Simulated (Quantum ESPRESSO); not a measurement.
# SrCl2 (Fm-3m): zone-centre phonons, part 3 of 4

Which modes does SrCl2 (Fm-3m) have at the zone centre?

Quantum ESPRESSO 7.5; DFT LDA, scalar-relativistic, plane waves, PseudoDojo norm-conserving pseudopotentials.

So far. Step 6 (Modes with the sum rule): The rule moves no optical mode by more than 0.1 cm⁻¹. Step 7 (The LO-TO splitting (1 0 0)): The field moves one mode, from 155 to 236 cm⁻¹; the others stay.

## 9. Zone-centre response, volume × 0.94

It starts from a fresh copy of the ground state of step 8.

The input, ph.in:

```
phonons
 &inputph
    prefix='x',
    outdir='./tmp',
    fildyn='s.dyn',
    tr2_ph=1.0d-18,
    epsil=.true.,
 /
0.000000000000 0.000000000000 0.000000000000
```

Command:

```bash
OMP_NUM_THREADS=1 mpirun -n 4 ph.x -nk 4 -in ph.in > ph.out
```

Output:

```text
[banners, grids, parts of the stress and lines that vanish by symmetry left out]
[banner, memory and clock lines left out]
Program PHONON v.7.5

     ./tmp/x.save/

     IMPORTANT: XC functional enforced from input :
     Exchange-correlation= PW
                           (   1   4   0   0   0   0   0)
     Any further DFT definition will be discarded
     Please, verify this is what you really want

     G-vector sticks info

     Reading collected, re-writing distributed wavefunctions in ./tmp/

     Number and degeneracy of irreps per q-point
       N         xq(1)         xq(2)         xq(3)   N irreps
       1   0.000000000   0.000000000   0.000000000       3
        3   3   3

     Calculation of q =    0.0000000   0.0000000   0.0000000

     phonons

     bravais-lattice index     =            2
     lattice parameter (alat)  =      12.5859  a.u.
     unit-cell volume          =     498.4219 (a.u.)^3
     number of atoms/cell      =            3
     number of atomic types    =            2
     kinetic-energy cut-off    =      75.0000  Ry
     charge density cut-off    =     300.0000  Ry
     convergence threshold     =      1.0E-18
     beta                      =       0.7000
     number of iterations used =            4
     Exchange-correlation= PW
                           (   1   4   0   0   0   0   0)

     celldm(1)=   12.58594  celldm(2)=    0.00000  celldm(3)=    0.00000
     celldm(4)=    0.00000  celldm(5)=    0.00000  celldm(6)=    0.00000

     crystal axes: (cart. coord. in units of alat)
               a(1) = ( -0.5000  0.0000  0.5000 )
               a(2) = (  0.0000  0.5000  0.5000 )
               a(3) = ( -0.5000  0.5000  0.0000 )

     reciprocal axes: (cart. coord. in units 2 pi/alat)
               b(1) = ( -1.0000 -1.0000  1.0000 )
               b(2) = (  1.0000  1.0000  1.0000 )
               b(3) = ( -1.0000  1.0000 -1.0000 )

     Atoms inside the unit cell:

     Cartesian axes

     site n.  atom      mass           positions (alat units)
        1  Sr     87.6200   tau(    1) = (    0.00000    0.00000    0.00000  )
        2  Cl     35.4500   tau(    2) = (   -0.75000    0.75000    0.75000  )
        3  Cl     35.4500   tau(    3) = (   -0.25000    0.25000    0.25000  )

     Computing dynamical matrix for
                    q = (   0.0000000   0.0000000   0.0000000 )

     49 Sym.Ops. (with q -> -q+G )

     G cutoff = 1203.7406  (  43799 G-vectors)     FFT grid: ( 50, 50, 50)
     number of k points=    29
                       cart. coord. in units 2pi/alat
        k(    1) = (   0.0000000   0.0000000   0.0000000), wk =   0.0039062
        k(    2) = (  -0.1250000   0.1250000  -0.1250000), wk =   0.0312500
        k(    3) = (  -0.2500000   0.2500000  -0.2500000), wk =   0.0312500
        [... further k-points left out ...]

     PseudoPot. # 1 for Sr read from file:
     ./pseudo/Sr.upf
     Pseudo is Norm-conserving + core correction, Zval = 10.0
     Using radial grid of 1812 points,  6 beta functions with:
                l(1) =   0
                l(2) =   0
                l(3) =   1
                l(4) =   1
                l(5) =   2
                l(6) =   2

     PseudoPot. # 2 for Cl read from file:
     ./pseudo/Cl.upf
     Pseudo is Norm-conserving + core correction, Zval =  7.0
     Using radial grid of 1016 points,  6 beta functions with:
                l(1) =   0
                l(2) =   0
                l(3) =   1
                l(4) =   1
                l(5) =   2
                l(6) =   2

     Mode symmetry, O_h (m-3m)  point group:

     Electric field:
     Dielectric constant
     Born effective charges as d Force / d E

     Atomic displacements:
     There are    3 irreducible representations

     Representation     1      3 modes -  To be done

     Representation     2      3 modes -  To be done

     Representation     3      3 modes -  To be done

     Alpha used in Ewald sum =   2.8000

     Electric Fields Calculation

      iter #   1   av.it.:   6.0
      thresh= 1.000E-02 alpha_mix =  0.700 |ddv_scf|^2 =  4.311E-08

      iter #   2   av.it.:  12.7
      thresh= 2.076E-05 alpha_mix =  0.700 |ddv_scf|^2 =  5.031E-09

      iter #   3   av.it.:  12.5
      thresh= 7.093E-06 alpha_mix =  0.700 |ddv_scf|^2 =  6.678E-11

      iter #   4   av.it.:  12.5
      thresh= 8.172E-07 alpha_mix =  0.700 |ddv_scf|^2 =  3.671E-12

      iter #   5   av.it.:  12.5
      thresh= 1.916E-07 alpha_mix =  0.700 |ddv_scf|^2 =  8.220E-14

      iter #   6   av.it.:  12.0
      thresh= 2.867E-08 alpha_mix =  0.700 |ddv_scf|^2 =  1.028E-16

      iter #   7   av.it.:  12.6
      thresh= 1.014E-09 alpha_mix =  0.700 |ddv_scf|^2 =  3.519E-18

      iter #   8   av.it.:  12.8
      thresh= 1.876E-10 alpha_mix =  0.700 |ddv_scf|^2 =  1.690E-20

     End of electric fields calculation

          Dielectric constant in cartesian axis

          (       3.241177148      -0.000000000      -0.000000000 )
          (      -0.000000000       3.241177148       0.000000000 )
          (       0.000000000       0.000000000       3.241177148 )

          Effective charges (d Force / dE) in cartesian axis without acoustic sum rule applied (asr)

           atom    1  Sr    Mean Z*:        2.49135
      Ex  (        2.49135       -0.00000        0.00000 )
      Ey  (       -0.00000        2.49135       -0.00000 )
      Ez  (        0.00000       -0.00000        2.49135 )
           atom    2  Cl    Mean Z*:       -1.24600
      Ex  (       -1.24600       -0.00000        0.00000 )
      Ey  (        0.00000       -1.24600        0.00000 )
      Ez  (        0.00000        0.00000       -1.24600 )
           atom    3  Cl    Mean Z*:       -1.24600
      Ex  (       -1.24600       -0.00000       -0.00000 )
      Ey  (       -0.00000       -1.24600        0.00000 )
      Ez  (       -0.00000        0.00000       -1.24600 )

          Effective charges Sum: Mean:       -0.00064
             -0.00064       -0.00000       -0.00000
             -0.00000       -0.00064        0.00000
             -0.00000        0.00000       -0.00064

          Effective charges (d Force / dE) in cartesian axis with asr applied:
           atom    1  Sr    Mean Z*:        2.49157
      E*x (        2.49157       -0.00000        0.00000 )
      E*y (       -0.00000        2.49157       -0.00000 )
      E*z (        0.00000       -0.00000        2.49157 )
           atom    2  Cl    Mean Z*:       -1.24578
      E*x (       -1.24578       -0.00000        0.00000 )
      E*y (        0.00000       -1.24578        0.00000 )
      E*z (        0.00000        0.00000       -1.24578 )
           atom    3  Cl    Mean Z*:       -1.24578
      E*x (       -1.24578        0.00000       -0.00000 )
      E*y (        0.00000       -1.24578        0.00000 )
      E*z (       -0.00000        0.00000       -1.24578 )

     Representation #   1 modes #   1   2   3

     Self-consistent Calculation

      iter #   1   av.it.:   6.5
      thresh= 1.000E-02 alpha_mix =  0.700 |ddv_scf|^2 =  2.759E-07

      iter #   2   av.it.:  12.8
      thresh= 5.253E-05 alpha_mix =  0.700 |ddv_scf|^2 =  7.609E-08

      iter #   3   av.it.:  11.9
      thresh= 2.758E-05 alpha_mix =  0.700 |ddv_scf|^2 =  2.122E-10

      iter #   4   av.it.:  12.0
      thresh= 1.457E-06 alpha_mix =  0.700 |ddv_scf|^2 =  2.615E-12

      iter #   5   av.it.:  12.3
      thresh= 1.617E-07 alpha_mix =  0.700 |ddv_scf|^2 =  9.880E-15

      iter #   6   av.it.:  12.4
      thresh= 9.940E-09 alpha_mix =  0.700 |ddv_scf|^2 =  2.049E-17

[...]
End of self-consistent calculation

     Convergence has been achieved

     Representation #   2 modes #   4   5   6

     Self-consistent Calculation

[...]
End of self-consistent calculation

     Convergence has been achieved

     Representation #   3 modes #   7   8   9

     Self-consistent Calculation

[...]
iter #   2   av.it.:  12.7
      thresh= 5.199E-05 alpha_mix =  0.700 |ddv_scf|^2 =  3.444E-08

      iter #   3   av.it.:  12.6
      thresh= 1.856E-05 alpha_mix =  0.700 |ddv_scf|^2 =  3.158E-10

      iter #   4   av.it.:  12.8
      thresh= 1.777E-06 alpha_mix =  0.700 |ddv_scf|^2 =  1.062E-11

      iter #   5   av.it.:  12.9
      thresh= 3.259E-07 alpha_mix =  0.700 |ddv_scf|^2 =  2.248E-13

      iter #   6   av.it.:  12.6
      thresh= 4.741E-08 alpha_mix =  0.700 |ddv_scf|^2 =  6.390E-16

      iter #   7   av.it.:  12.7
      thresh= 2.528E-09 alpha_mix =  0.700 |ddv_scf|^2 =  8.997E-18

      iter #   8   av.it.:  12.7
      thresh= 3.000E-10 alpha_mix =  0.700 |ddv_scf|^2 =  1.703E-19

     End of self-consistent calculation

     Convergence has been achieved

     Number of q in the star =    1
     List of q in the star:
          1   0.000000000   0.000000000   0.000000000

          Dielectric constant in cartesian axis

          (       3.241177148      -0.000000000      -0.000000000 )
          (      -0.000000000       3.241177148       0.000000000 )
          (       0.000000000       0.000000000       3.241177148 )

          Effective charges (d Force / dE) in cartesian axis without acoustic sum rule applied (asr)

           atom    1  Sr    Mean Z*:        2.49135
      Ex  (        2.49135       -0.00000        0.00000 )
      Ey  (       -0.00000        2.49135       -0.00000 )
      Ez  (        0.00000       -0.00000        2.49135 )
           atom    2  Cl    Mean Z*:       -1.24600
      Ex  (       -1.24600       -0.00000        0.00000 )
      Ey  (        0.00000       -1.24600        0.00000 )
      Ez  (        0.00000        0.00000       -1.24600 )
           atom    3  Cl    Mean Z*:       -1.24600
      Ex  (       -1.24600       -0.00000       -0.00000 )
      Ey  (       -0.00000       -1.24600        0.00000 )
      Ez  (       -0.00000        0.00000       -1.24600 )

          Effective charges Sum: Mean:       -0.00064
             -0.00064       -0.00000       -0.00000
             -0.00000       -0.00064        0.00000
             -0.00000        0.00000       -0.00064

          Effective charges (d Force / dE) in cartesian axis with asr applied:
           atom    1  Sr    Mean Z*:        2.49157
      E*x (        2.49157       -0.00000        0.00000 )
      E*y (       -0.00000        2.49157       -0.00000 )
      E*z (        0.00000       -0.00000        2.49157 )
           atom    2  Cl    Mean Z*:       -1.24578
      E*x (       -1.24578       -0.00000        0.00000 )
      E*y (        0.00000       -1.24578        0.00000 )
      E*z (        0.00000        0.00000       -1.24578 )
           atom    3  Cl    Mean Z*:       -1.24578
      E*x (       -1.24578        0.00000       -0.00000 )
      E*y (        0.00000       -1.24578        0.00000 )
      E*z (       -0.00000        0.00000       -1.24578 )

     Diagonalizing the dynamical matrix

     q = (    0.000000000   0.000000000   0.000000000 )

 **************************************************************************
     freq (    1) =       0.012569 [THz] =       0.419247 [cm-1]
     freq (    2) =       0.012569 [THz] =       0.419247 [cm-1]
     freq (    3) =       0.012569 [THz] =       0.419247 [cm-1]
     freq (    4) =       5.389329 [THz] =     179.768675 [cm-1]
     freq (    5) =       5.389329 [THz] =     179.768675 [cm-1]
     freq (    6) =       5.389329 [THz] =     179.768675 [cm-1]
     freq (    7) =       6.382908 [THz] =     212.910883 [cm-1]
     freq (    8) =       6.382908 [THz] =     212.910883 [cm-1]
     freq (    9) =       6.382908 [THz] =     212.910883 [cm-1]
 **************************************************************************

     Mode symmetry, O_h (m-3m)  point group:

     freq (   1-   3) =          0.4  [cm-1]   --> T_1u G_15  G_4- I
     freq (   4-   6) =        179.8  [cm-1]   --> T_1u G_15  G_4- I
     freq (   7-   9) =        212.9  [cm-1]   --> T_2g G_25' G_5+ R
```

It took 6.9 min on 4 MPI ranks of Arm Neoverse V2, shared host; 26 min of CPU time.

Numbers from this step:

```yaml
largest_acoustic_frequency_at_the_zone_centre_before_the_sum_rule: 0.42 cm⁻¹
highest_optical_zone_centre_mode_no_lo_to_term: 212.9 cm⁻¹
lowest_optical_zone_centre_mode: 179.8 cm⁻¹
mean_high_frequency_dielectric_constant: 3.241
largest_born_charge_in_size_third_of_the_trace: 2.491 e
```

Born charge (rows field, columns displacement), before the sum rule (e), principal values of the symmetric part by kind of site:

```tsv
atom	atoms with these values	low	middle	high	mean
Sr1	1	2.49	2.49	2.49	2.49
Cl2	2	-1.25	-1.25	-1.25	-1.25
```

In full for Sr1:

```
2.49 0.00 0.00
0.00 2.49 0.00
0.00 0.00 2.49
```

High-frequency dielectric tensor:

```
3.24 0.00 0.00
0.00 3.24 0.00
0.00 0.00 3.24
```

The highest optical mode without the LO-TO term lies at 212.9 cm⁻¹, and the lowest at 179.8 cm⁻¹.

## 10. Ground state, volume × 0.97

The input, scf.in:

```
 &control
    calculation='scf',
    prefix='x',
    outdir='./tmp',
    pseudo_dir='./pseudo',
    tprnfor=.true.,
    tstress=.true.,
 /
 &system
    ibrav=2,
    celldm(1)=12.71843465,
    nat=3,
    ntyp=2,
    ecutwfc=75.0,
    occupations='fixed',
    nbnd=14,
 /
 &electrons
    conv_thr=1.0d-12,
    mixing_beta=0.7,
    electron_maxstep=100,
 /
ATOMIC_SPECIES
 Sr     87.6200  Sr.upf
 Cl     35.4500  Cl.upf
ATOMIC_POSITIONS crystal
 Sr     0.000000000   0.000000000   0.000000000
 Cl     0.750000000   0.750000000   0.750000000
 Cl     0.250000000   0.250000000   0.250000000
K_POINTS automatic
 8 8 8 0 0 0
```

Command:

```bash
OMP_NUM_THREADS=1 mpirun -n 4 pw.x -nk 4 -in scf.in > scf.out
```

Output:

```text
[banners, grids, parts of the stress and lines that vanish by symmetry left out]
[banner, memory and clock lines left out]
Program PWSCF v.7.5

[...]
kinetic-energy cutoff     =      75.0000  Ry
     charge density cutoff     =     300.0000  Ry
     scf convergence threshold =      1.0E-12
[...]
Exchange-correlation= SLA  PW   NOGX NOGC
                           (   1   4   0   0   0   0   0)
[...]
48 Sym. Ops., with inversion, found
[...]
number of k points=    29
[...]
c_bands:  1 eigenvalues not converged
[...]
End of self-consistent calculation
[...]
highest occupied, lowest unoccupied level (ev):     4.0027    9.0769
!    total energy              =    -134.70168573 Ry
[...]
convergence has been achieved in  11 iterations
[...]
atom    1 type  1   force =     0.00000000   -0.00000000    0.00000000
     atom    2 type  2   force =     0.00000000    0.00000000    0.00000000
     atom    3 type  2   force =    -0.00000000   -0.00000000   -0.00000000
     Total force =     0.000000     Total SCF correction =     0.000000
[...]
total   stress  (Ry/bohr**3)                   (kbar)     P=       14.38
[...]
XML data file, charge density, pseudopotentials, collected wavefunctions
```

Wall time 17 s (4 MPI ranks).

Numbers from this step:

```
volume per atom   : 25.41 Å³
pressure          : 1.438 GPa
gap on the k-mesh : 5.074 eV
```

## 11. Linear response at Γ, volume × 0.97

It starts from a fresh copy of the ground state of step 10.

ph.in is that of step 9.

Command:

```bash
OMP_NUM_THREADS=1 mpirun -n 4 ph.x -nk 4 -in ph.in > ph.out
```

Output:

```text
[banners, grids, parts of the stress and lines that vanish by symmetry left out]
[banner, memory and clock lines left out]
Program PHONON v.7.5

[...]
Exchange-correlation= PW
                           (   1   4   0   0   0   0   0)
[...]
kinetic-energy cut-off    =      75.0000  Ry
     charge density cut-off    =     300.0000  Ry
     convergence threshold     =      1.0E-18
[...]
Exchange-correlation= PW
                           (   1   4   0   0   0   0   0)
[...]
q = (   0.0000000   0.0000000   0.0000000 )
     49 Sym.Ops. (with q -> -q+G )
     G cutoff = 1229.2178  (  45143 G-vectors)     FFT grid: ( 50, 50, 50)
     number of k points=    29
[...]
Mode symmetry, O_h (m-3m)  point group:
[...]
Dielectric constant
[...]
End of electric fields calculation
          Dielectric constant in cartesian axis
          (       3.183497387      -0.000000000      -0.000000000 )
[...]
Effective charges Sum: Mean:       -0.00064
[...]
Effective charges (d Force / dE) in cartesian axis with asr applied:
           atom    1  Sr    Mean Z*:        2.48987
[...]
atom    2  Cl    Mean Z*:       -1.24494
[...]
atom    3  Cl    Mean Z*:       -1.24494
[...]
q = (    0.000000000   0.000000000   0.000000000 )
[...]
freq (    1) =       0.010318 [THz] =       0.344172 [cm-1]
     freq (    2) =       0.010318 [THz] =       0.344172 [cm-1]
     freq (    3) =       0.010318 [THz] =       0.344172 [cm-1]
     freq (    4) =       5.015512 [THz] =     167.299464 [cm-1]
     freq (    5) =       5.015512 [THz] =     167.299464 [cm-1]
     freq (    6) =       5.015512 [THz] =     167.299464 [cm-1]
     freq (    7) =       6.053042 [THz] =     201.907757 [cm-1]
     freq (    8) =       6.053042 [THz] =     201.907757 [cm-1]
     freq (    9) =       6.053042 [THz] =     201.907757 [cm-1]
[...]
Mode symmetry, O_h (m-3m)  point group:
     freq (   1-   3) =          0.3  [cm-1]   --> T_1u G_15  G_4- I
     freq (   4-   6) =        167.3  [cm-1]   --> T_1u G_15  G_4- I
     freq (   7-   9) =        201.9  [cm-1]   --> T_2g G_25' G_5+ R
```

Wall time 6.4 min (4 MPI ranks); 25 min of CPU time.

Read from the output:

```yaml
miss_of_the_charge_sum_rule: 6.40e-4 e
largest_acoustic_frequency_at_the_zone_centre_before_the_sum_rule: 0.34 cm⁻¹
highest_optical_zone_centre_mode_no_lo_to_term: 201.9 cm⁻¹
lowest_optical_zone_centre_mode: 167.3 cm⁻¹
mean_high_frequency_dielectric_constant: 3.183
largest_born_charge_in_size_third_of_the_trace: 2.490 e
```

Born charge (rows field, columns displacement), before the sum rule (e), principal values of the symmetric part by kind of site:

```tsv
atom	atoms with these values	low	middle	high	mean
Sr1	1	2.49	2.49	2.49	2.49
Cl2	2	-1.25	-1.25	-1.25	-1.25
```

In full for Sr1:

```
2.49 0.00 0.00
0.00 2.49 0.00
0.00 0.00 2.49
```

The highest optical mode without the LO-TO term lies at 201.9 cm⁻¹, -11.0 from the run before, and the lowest at 167.3 cm⁻¹.

## 12. Ground state, volume × 1.03

Changes to scf.in since step 10:

```diff
@@ -10,3 +10,3 @@
     ibrav=2,
-    celldm(1)=12.71843465,
+    celldm(1)=12.97544197,
     nat=3,
```

Command:

```bash
OMP_NUM_THREADS=1 mpirun -n 4 pw.x -nk 4 -in scf.in > scf.out
```

Output:

```text
[banners, grids, parts of the stress and lines that vanish by symmetry left out]
[banner, memory and clock lines left out]
Program PWSCF v.7.5

[...]
kinetic-energy cutoff     =      75.0000  Ry
     charge density cutoff     =     300.0000  Ry
     scf convergence threshold =      1.0E-12
[...]
Exchange-correlation= SLA  PW   NOGX NOGC
                           (   1   4   0   0   0   0   0)
[...]
48 Sym. Ops., with inversion, found
[...]
number of k points=    29
[...]
End of self-consistent calculation
[...]
highest occupied, lowest unoccupied level (ev):     3.3723    8.4351
!    total energy              =    -134.70176596 Ry
[...]
convergence has been achieved in  11 iterations
[...]
atom    1 type  1   force =     0.00000000    0.00000000    0.00000000
     atom    2 type  2   force =     0.00000000    0.00000000    0.00000000
     atom    3 type  2   force =     0.00000000    0.00000000    0.00000000
     Total force =     0.000000     Total SCF correction =     0.000000
[...]
total   stress  (Ry/bohr**3)                   (kbar)     P=      -12.21
[...]
XML data file, charge density, pseudopotentials, collected wavefunctions
```

The job ended after 20 s (4 MPI ranks).

This step gave:

| Property | Result |
| --- | --- |
| volume per atom | 26.98 Å³ |
| pressure | -1.221 GPa |
| gap on the k-mesh | 5.063 eV |

[end of part 3 of 4]

[Host names and launcher messages were left out of these logs when they were recorded.]

[Logs are printed without paths, hosts, clocks, repeated set-up lines and the standing remarks that a program may print on its own settings, such as how far it seeks lower states.]

[Hosts, paths, dates, database ids (printed as entryN), source tags and the programs' standing remarks are cut or masked in the printed files.]
